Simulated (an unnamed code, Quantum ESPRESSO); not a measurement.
# Thickness dependence of 1T-SnS2, part 2 of 8

Aim: screening, gap and ionisation potential of 1T-SnS2 against the number of layers.

Quantum ESPRESSO 7.5; plane-wave DFT, PBEsol, GBRV ultrasoft pseudopotentials; geometry by the unnamed code with PAW datasets.

So far: The structure; Relaxation with the unnamed code, 1 layer.

## (3) Self-consistent run, 1 layer: no field

The zero-field run is the reference. tefield and dipfield are on already, so that all runs share k-points and boundary.

Level of this step: plane-wave DFT, PBEsol, GBRV ultrasoft pseudopotentials (Quantum ESPRESSO 7.5).

Input file n1.f0.in:

```
&control
  prefix = 'n1.f0'
  outdir = './out'
  pseudo_dir = './pseudo'
  calculation = 'scf'
  tprnfor = .true.
  tefield = .true.
  dipfield = .true.
/
&system
  ibrav = 0
  nat = 3
  ntyp = 2
  ecutwfc = 40
  ecutrho = 200
  occupations = 'smearing'
  smearing = 'fd'
  degauss = 0.004
  edir = 3
  emaxpos = 0.97
  eopreg = 0.04
  eamp = 0.0
  nbnd = 17
/
&electrons
  conv_thr = 1e-09
  mixing_beta = 0.4
  electron_maxstep = 120
  mixing_mode = 'plain'
/
ATOMIC_SPECIES
  S   32.0600  s_pbesol_v1.4.uspp.F.UPF
  Sn  118.7100  sn_pbesol_v1.4.uspp.F.UPF
CELL_PARAMETERS angstrom
  3.70263904908771 0.00000000000000 -0.00000000000000
  -1.85131952454385 3.20657947755421 -0.00000000000000
  -0.00000000000000 -0.00000000000000 18.81516684270000
ATOMIC_POSITIONS crystal
  S   0.666666666667 0.333333333333 0.421447600542
  Sn  0.000000000000 0.000000000000 0.500000012581
  S   0.333333333333 0.666666666667 0.578552386877
K_POINTS automatic
  12 12 1 0 0 0
```

The run is started by

```bash
> OMP_NUM_THREADS=1 mpirun -n 4 pw.x -nk 4 -in n1.f0.in > n1.f0.out
```

The log of the run:

```text
Program PWSCF v.7.5 starts
[citation notice left out]

     Parallel version (MPI & OpenMP), running on       4 processor cores
     Number of MPI processes:                 4
     Threads/MPI process:                     1

     MPI processes distributed on     1 nodes
[...]
Current dimensions of program PWSCF are:
     Max number of different atomic species (ntypx) = 10
     Max number of k-points (npk) =  40000
     Max angular momentum in pseudopotentials (lmaxx) =  4
     Presently no symmetry can be used with electric field

     K-points division:     npool     =       4
     Subspace diagonalization in iterative solution of the eigenvalue problem:
     a serial algorithm will be used

     G-vector sticks info
     --------------------
     sticks:   dense  smooth     PW     G-vecs:    dense   smooth      PW
     Sum         673     547    169                72125    51545    9429

     Using Slab Decomposition

     bravais-lattice index     =            0
     lattice parameter (alat)  =       6.9970  a.u.
     unit-cell volume          =    1507.5026 (a.u.)^3
     number of atoms/cell      =            3
     number of atomic types    =            2
     number of electrons       =        26.00
     number of Kohn-Sham states=           17
     kinetic-energy cutoff     =      40.0000  Ry
     charge density cutoff     =     200.0000  Ry
     scf convergence threshold =      1.0E-09
     mixing beta               =       0.4000
     number of iterations used =            8  plain     mixing
     Exchange-correlation= SLA  PW   PSX  PSC
                           (   1   4  10   8   0   0   0)

     celldm(1)=   6.996974  celldm(2)=   0.000000  celldm(3)=   0.000000
     celldm(4)=   0.000000  celldm(5)=   0.000000  celldm(6)=   0.000000

     crystal axes: (cart. coord. in units of alat)
               a(1) = (   1.000000   0.000000  -0.000000 )
               a(2) = (  -0.500000   0.866025  -0.000000 )
               a(3) = (  -0.000000  -0.000000   5.081556 )

     reciprocal axes: (cart. coord. in units 2 pi/alat)
               b(1) = (  1.000000  0.577350  0.000000 )
               b(2) = (  0.000000  1.154701  0.000000 )
               b(3) = (  0.000000  0.000000  0.196790 )

     PseudoPot. # 1 for S  read from file:
     ./pseudo/s_pbesol_v1.4.uspp.F.UPF
     Pseudo is Ultrasoft + core correction, Zval =  6.0
     Generated by new atomic code, or converted to UPF format
     Using radial grid of  907 points,  6 beta functions with:
                l(1) =   0
                l(2) =   0
                l(3) =   1
                l(4) =   1
                l(5) =   2
                l(6) =   2
     Q(r) pseudized with  8 coefficients,  rinner =    1.300   1.300   1.300
                                                       1.300   1.300

     PseudoPot. # 2 for Sn read from file:
     ./pseudo/sn_pbesol_v1.4.uspp.F.UPF
     Pseudo is Ultrasoft + core correction, Zval = 14.0
     Generated by new atomic code, or converted to UPF format
     Using radial grid of  891 points,  6 beta functions with:
                l(1) =   0
                l(2) =   0
                l(3) =   1
                l(4) =   1
                l(5) =   2
                l(6) =   2
     Q(r) pseudized with  8 coefficients,  rinner =    1.350   1.350   1.350
                                                       1.350   1.350

     atomic species   valence    mass     pseudopotential
     S                 6.00    32.06000     S ( 1.00)
     Sn               14.00   118.71000     Sn( 1.00)

     No symmetry found

   Cartesian axes

     site n.     atom                  positions (alat units)
         1        S      tau(   1) = (   0.5000000   0.2886751   2.1416095  )
         2        Sn     tau(   2) = (   0.0000000   0.0000000   2.5407780  )
         3        S      tau(   3) = (  -0.0000000   0.5773503   2.9399462  )

     number of k points=    74  Fermi-Dirac smearing, width (Ry)=  0.0040
                       cart. coord. in units 2pi/alat
        k(    1) = (   0.0000000   0.0000000   0.0000000), wk =   0.0138889
        k(    2) = (   0.0000000   0.0962250   0.0000000), wk =   0.0277778
        k(    3) = (   0.0000000   0.1924501   0.0000000), wk =   0.0277778
        k(    4) = (   0.0000000   0.2886751   0.0000000), wk =   0.0277778
        k(    5) = (   0.0000000   0.3849002   0.0000000), wk =   0.0277778
        k(    6) = (   0.0000000   0.4811252   0.0000000), wk =   0.0277778
        k(    7) = (   0.0000000  -0.5773503   0.0000000), wk =   0.0138889
        k(    8) = (   0.0833333   0.0481125   0.0000000), wk =   0.0277778
        k(    9) = (   0.0833333   0.1443376   0.0000000), wk =   0.0277778
        k(   10) = (   0.0833333   0.2405626   0.0000000), wk =   0.0277778
[...]
k(   74) = (  -0.5000000  -0.8660254   0.0000000), wk =   0.0138889

     Dense  grid:    72125 G-vectors     FFT dimensions: (  32,  32, 162)

     Smooth grid:    51545 G-vectors     FFT dimensions: (  30,  30, 144)

     Initial potential from superposition of free atoms

     starting charge      24.9999, renormalised to      26.0000

     negative rho (up, down):  1.830E-04 0.000E+00

     Adding external electric field

     Computed dipole along edir(3) :
        Dipole               -0.0000 Ry au,         -0.0000 Debye
        Dipole field         -0.0000 Ry au,

        Potential amp.        0.0000 Ry
        Total length         34.1333 bohr

     Starting wfcs are   17 randomized atomic wfcs

     Self-consistent Calculation

     iteration #  1     ecut=    40.00 Ry     beta= 0.40
     Davidson diagonalization with overlap
     ethr =  1.00E-02,  avg # of iterations =  3.1

     negative rho (up, down):  5.688E-06 0.000E+00

     Adding external electric field

     Computed dipole along edir(3) :
        Dipole                0.0006 Ry au,          0.0015 Debye
        Dipole field          0.0000 Ry au,

        Potential amp.       -0.0003 Ry
        Total length         34.1333 bohr

     total energy              =    -206.91312770 Ry
     estimated scf accuracy    <       0.52300300 Ry

     iteration #  2     ecut=    40.00 Ry     beta= 0.40
[...]
negative rho (up, down):  4.837E-07 0.000E+00

[...]
negative rho (up, down):  2.238E-05 0.000E+00

[...]
Dipole               -0.0081 Ry au,         -0.0205 Debye
[...]
total energy              =    -207.01886129 Ry
     estimated scf accuracy    <       0.00174099 Ry

     iteration #  5     ecut=    40.00 Ry     beta= 0.40
[...]
negative rho (up, down):  2.908E-05 0.000E+00

[...]
Dipole                0.0101 Ry au,          0.0256 Debye
[...]
total energy              =    -207.01912388 Ry
     estimated scf accuracy    <       0.00061066 Ry

     iteration #  6     ecut=    40.00 Ry     beta= 0.40
[...]
negative rho (up, down):  3.425E-05 0.000E+00

[...]
Dipole               -0.0004 Ry au,         -0.0011 Debye
[...]
total energy              =    -207.01916494 Ry
     estimated scf accuracy    <       0.00033413 Ry

     iteration #  7     ecut=    40.00 Ry     beta= 0.40
[...]
negative rho (up, down):  4.077E-05 0.000E+00

[...]
Dipole               -0.0001 Ry au,         -0.0004 Debye
[...]
total energy              =    -207.01920562 Ry
     estimated scf accuracy    <       0.00001201 Ry

     iteration #  8     ecut=    40.00 Ry     beta= 0.40
[...]
negative rho (up, down):  4.248E-05 0.000E+00

[...]
Dipole                0.0001 Ry au,          0.0003 Debye
[...]
total energy              =    -207.01921629 Ry
     estimated scf accuracy    <       0.00001274 Ry

     iteration #  9     ecut=    40.00 Ry     beta= 0.40
[...]
negative rho (up, down):  4.391E-05 0.000E+00

[...]
Dipole               -0.0000 Ry au,         -0.0000 Debye
[...]
total energy              =    -207.01921645 Ry
     estimated scf accuracy    <       0.00000214 Ry

     iteration # 10     ecut=    40.00 Ry     beta= 0.40
[...]
negative rho (up, down):  4.465E-05 0.000E+00

[...]
Dipole               -0.0000 Ry au,         -0.0000 Debye
[...]
total energy              =    -207.01921741 Ry
     estimated scf accuracy    <       0.00000024 Ry

     iteration # 11     ecut=    40.00 Ry     beta= 0.40
[...]
negative rho (up, down):  4.517E-05 0.000E+00

[...]
Dipole               -0.0000 Ry au,         -0.0000 Debye
[...]
total energy              =    -207.01921747 Ry
     estimated scf accuracy    <       0.00000016 Ry

     iteration # 12     ecut=    40.00 Ry     beta= 0.40
[...]
negative rho (up, down):  4.547E-05 0.000E+00

[...]
Dipole               -0.0000 Ry au,         -0.0000 Debye
[...]
total energy              =    -207.01921746 Ry
     estimated scf accuracy    <       0.00000004 Ry

     iteration # 13     ecut=    40.00 Ry     beta= 0.40
[...]
negative rho (up, down):  4.564E-05 0.000E+00

[...]
Dipole               -0.0000 Ry au,         -0.0000 Debye
[...]
total energy              =    -207.01921747 Ry
     estimated scf accuracy    <          1.7E-09 Ry

     iteration # 14     ecut=    40.00 Ry     beta= 0.40
[...]
negative rho (up, down):  4.575E-05 0.000E+00

[...]
Dipole                0.0000 Ry au,          0.0000 Debye
[...]
total energy              =    -207.01921747 Ry
     estimated scf accuracy    <          1.2E-09 Ry

     iteration # 15     ecut=    40.00 Ry     beta= 0.40
[...]
negative rho (up, down):  4.590E-05 0.000E+00

[...]
Dipole               -0.0000 Ry au,         -0.0000 Debye
[...]
End of self-consistent calculation

          k = 0.0000 0.0000 0.0000 (  6389 PWs)   bands (ev):

   -23.5115 -23.5115 -23.4759 -23.4515 -23.4515 -16.1141 -14.3893  -7.6969
    -3.5852  -3.3205  -3.3205  -2.9480  -2.9480  -0.5962   0.8119   2.4618
     2.4618

          k = 0.0000 0.0962 0.0000 (  6389 PWs)   bands (ev):

   -23.5152 -23.5078 -23.4731 -23.4540 -23.4512 -16.0399 -14.3363  -7.7209
    -3.8993  -3.5502  -3.5489  -3.2351  -2.8717  -0.2887   1.2133   2.3367
     2.6305

          k = 0.0000 0.1925 0.0000 (  6404 PWs)   bands (ev):

   -23.5265 -23.4986 -23.4667 -23.4582 -23.4495 -15.8214 -14.1898  -7.8433
    -4.9098  -3.9682  -3.8911  -3.4683  -2.8448  -0.0464   1.6828   2.6941
     3.0346

          k = 0.0000 0.2887 0.0000 (  6428 PWs)   bands (ev):

   -23.5436 -23.4893 -23.4709 -23.4496 -23.4438 -15.4734 -13.9904  -8.1923
    -5.8052  -4.4843  -4.3931  -3.3665  -2.9021  -0.3731   1.9439   3.3033
     3.4343

          k = 0.0000 0.3849 0.0000 (  6454 PWs)   bands (ev):

   -23.5616 -23.4847 -23.4779 -23.4373 -23.4335 -15.0314 -13.8127  -8.7695
    -6.4587  -4.7804  -4.7423  -3.2912  -2.9884  -0.8613   1.9842   3.3586
     3.6499

          k = 0.0000 0.4811 0.0000 (  6450 PWs)   bands (ev):

   -23.5751 -23.4835 -23.4829 -23.4281 -23.4236 -14.5770 -13.7543  -9.3010
    -6.8992  -4.9684  -4.8117  -3.2749  -3.0578  -1.2246   1.8903   3.3299
     3.7088

[...]
the Fermi energy is    -2.0635 ev

!    total energy              =    -207.01921747 Ry
     estimated scf accuracy    <          4.2E-11 Ry
     smearing contrib. (-TS)   =      -0.00000001 Ry
     internal energy E=F+TS    =    -207.01921746 Ry

     The total energy is F=E-TS. E is the sum of the following terms:
     one-electron contribution =    -801.44435694 Ry
     hartree contribution      =     407.01317957 Ry
     xc contribution           =     -59.26954637 Ry
     ewald contribution        =     246.68150630 Ry
     electric field correction =       0.00000000 Ry

     convergence has been achieved in  15 iterations

     negative rho (up, down):  4.590E-05 0.000E+00

     Forces acting on atoms (cartesian axes, Ry/au):

     atom    1 type  1   force =     0.00000015    0.00000001    0.00974076
     atom    2 type  2   force =    -0.00000033    0.00000003    0.00000946
     atom    3 type  1   force =     0.00000017   -0.00000004   -0.00975023

     Total force =     0.013782     Total SCF correction =     0.000024

[...]
=------------------------------------------------------------------------------=
   JOB DONE.
=------------------------------------------------------------------------------=
```

Read from the output:

- free energy: -2816.6399 eV
- Fermi energy: -2.063 eV
- dipole along the normal: 0 e·Å
- valence top, on the run's zero: -2.845 eV
- conduction bottom, on the run's zero: -1.354 eV
- gap by band count: 1.491 eV

The run needed 15 iterations to bring the estimated error under 1e-09 Ry; the largest force on any atom, held or free, is 0.25 eV/Å.

## (4) Electrostatic potential, 1 layer

The vacuum level is read from the electrostatic potential (plot_num = 11), averaged over planes.

Input file n1.f0.pot.in:

```
&inputpp
  prefix = 'n1.f0'
  outdir = './out'
  filplot = 'n1.f0.pot.dat'
  plot_num = 11
/
```

The run is started by

```bash
> OMP_NUM_THREADS=1 mpirun -n 4 pp.x -in n1.f0.pot.in > n1.f0.pot.out
```

The log of the run:

```text
[banner, memory and clock lines left out]
Program POST-PROC v.7.5 starts

          URL

     ./out/n1.f0.save/

     IMPORTANT: XC functional enforced from input :
     Exchange-correlation= PBESOL
                           (   1   4  10   8   0   0   0)
     Any further DFT definition will be discarded
     Please, verify this is what you really want

     negative rho (up, down):  4.590E-05 0.000E+00

     Adding external electric field

     Computed dipole along edir(3) :
        Dipole               -0.0000 Ry au,         -0.0000 Debye
        Dipole field         -0.0000 Ry au,

        Potential amp.        0.0000 Ry
        Total length         34.1333 bohr

     Calling punch_plot, plot_num =  11

     Adding external electric field

     Computed dipole along edir(3) :
        Dipole               -0.0000 Ry au,         -0.0000 Debye
        Dipole field         -0.0000 Ry au,

        Potential amp.        0.0000 Ry
        Total length         34.1333 bohr

     Writing data to file  n1.f0.pot.dat
     Message from routine chdens:
     namelist plot not found or invalid, exiting
```

Numbers from this step:

* slope of the potential above: 1.18e-5 eV/Å
* upper vacuum line continued to the top atoms, over the valence top: 6.832 eV
* slope of the potential below: -1.46e-5 eV/Å
* lower vacuum line continued to the bottom atoms, over the valence top: 6.832 eV
* vacuum level at the upper face over the valence top of the mesh: 6.832 eV
* vacuum level at the lower face over the valence top of the mesh: 6.832 eV

Electrostatic potential energy of an electron, with the sawtooth; zero at the highest filled level of the SCF mesh. The potential energy, planar mean by z:

```
z (Å)  potential energy, planar mean (eV)
    0                                6.83
    1                                6.83
    2                                6.83
    3                                6.83
    4                                6.83
    5                                6.83
    6                                6.74
    7                                4.68
    8                               -8.26
    9                               -8.41
   10                               -6.08
   11                               -7.43
   12                                5.62
   13                                6.78
   14                                6.83
   15                                6.83
   16                                6.83
   17                                6.83
   18                                6.83
```

## (5) Ground state, 1 layer: field 0.1 V/Å

eamp is the field in Hartree atomic units (1 a.u. = 51.42 V/Å). With dipfield on, it is the field in the vacuum beside an isolated sheet. The run starts from the density of the one before.

n1.f1.in, as its differences from the input of step 3:

```diff
@@ -1,3 +1,3 @@
 &control
-  prefix = 'n1.f0'
+  prefix = 'n1.f1'
   outdir = './out'
@@ -21,3 +21,3 @@
   eopreg = 0.04
-  eamp = 0.0
+  eamp = 0.00194469
   nbnd = 17
@@ -29,2 +29,3 @@
   mixing_mode = 'plain'
+  startingpot = 'file'
 /
```

The run is started by

```bash
> cp -r out/n1.f0.save out/n1.f1.save
> OMP_NUM_THREADS=1 mpirun -n 4 pw.x -nk 4 -in n1.f1.in > n1.f1.out
```

The log of the run:

```text
[banner, memory and clock lines left out]
Program PWSCF v.7.5 starts
[...]
number of electrons       =        26.00
     number of Kohn-Sham states=           17
     kinetic-energy cutoff     =      40.0000  Ry
     charge density cutoff     =     200.0000  Ry
[...]
number of k points=    74  Fermi-Dirac smearing, width (Ry)=  0.0040
[...]
Dense  grid:    72125 G-vectors     FFT dimensions: (  32,  32, 162)
[...]
The initial density is read from file :
[...]
negative rho (up, down):  4.590E-05 0.000E+00
[...]
Starting wfcs are   17 randomized atomic wfcs
[...]
negative rho (up, down):  4.581E-05 0.000E+00
[...]
estimated scf accuracy    <       0.00615444 Ry
[...]
negative rho (up, down):  4.579E-05 0.000E+00
[...]
estimated scf accuracy    <       0.03500482 Ry
[...]
negative rho (up, down):  4.577E-05 0.000E+00
[...]
estimated scf accuracy    <       0.00004918 Ry
[...]
negative rho (up, down):  4.581E-05 0.000E+00
[...]
estimated scf accuracy    <       0.00001293 Ry
[...]
negative rho (up, down):  4.585E-05 0.000E+00
[...]
estimated scf accuracy    <       0.00000055 Ry
[...]
negative rho (up, down):  4.586E-05 0.000E+00
[...]
estimated scf accuracy    <       0.00000022 Ry
[...]
negative rho (up, down):  4.587E-05 0.000E+00
[...]
estimated scf accuracy    <       0.00000004 Ry
[...]
negative rho (up, down):  4.587E-05 0.000E+00
[...]
estimated scf accuracy    <          2.0E-09 Ry
[...]
negative rho (up, down):  4.587E-05 0.000E+00
[...]
Computed dipole along edir(3) :
        Dipole                0.0590 Ry au,          0.1501 Debye
        Dipole field          0.0005 Ry au,
        E field amplitude [Ha a.u.]:  1.9447E-03
        Potential amp.        0.0992 Ry
        Total length         34.1333 bohr
[...]
the Fermi energy is    -2.0498 ev
!    total energy              =    -207.01933245 Ry
     estimated scf accuracy    <          7.1E-10 Ry
     smearing contrib. (-TS)   =      -0.00000001 Ry
     internal energy E=F+TS    =    -207.01933244 Ry
[...]
one-electron contribution =    -801.44374247 Ry
     hartree contribution      =     407.01262457 Ry
     xc contribution           =     -59.26952027 Ry
     ewald contribution        =     246.68150630 Ry
     electric field correction =      -0.00020056 Ry
     convergence has been achieved in   9 iterations
     negative rho (up, down):  4.587E-05 0.000E+00
[...]
Total force =     0.013862     Total SCF correction =     0.000132
[...]
```

Numbers from this step:

- free energy: -2816.6415 eV
- Fermi energy: -2.050 eV
- dipole along the normal: 0.03125 e·Å
- valence top, on the run's zero: -2.831 eV
- conduction bottom, on the run's zero: -1.341 eV
- gap by band count: 1.490 eV

## (6) Potential by pp.x, 1 layer

Input file n1.f1.pot.in:

```
&inputpp
  prefix = 'n1.f1'
  outdir = './out'
  filplot = 'n1.f1.pot.dat'
  plot_num = 11
/
```

The run is started by

```bash
> OMP_NUM_THREADS=1 mpirun -n 4 pp.x -in n1.f1.pot.in > n1.f1.pot.out
```

Numbers from this step:

```
slope of the potential above                                          : 0.1000 eV/Å
upper vacuum line continued to the top atoms, over the valence top    : 6.742 eV
slope of the potential below                                          : 0.09998 eV/Å
lower vacuum line continued to the bottom atoms, over the valence top : 6.923 eV
```

The slope in the vacuum is 0.100 eV/Å for an applied 0.10 V/Å, as it should be.

[end of part 2 of 8]

[Logs are printed without paths, hosts, clocks, repeated set-up lines and the standing remarks that a program may print on its own settings, such as how far it seeks lower states.]

[Hosts, paths, dates, database ids (printed as entryN), source tags and the programs' standing remarks are cut or masked in the printed files.]

[Maps of the electrostatic potential energy from the unnamed code leave out the sawtooth potential of an applied field or a dipole correction, so their vacuum need not be flat; planar profiles and work functions include it.]
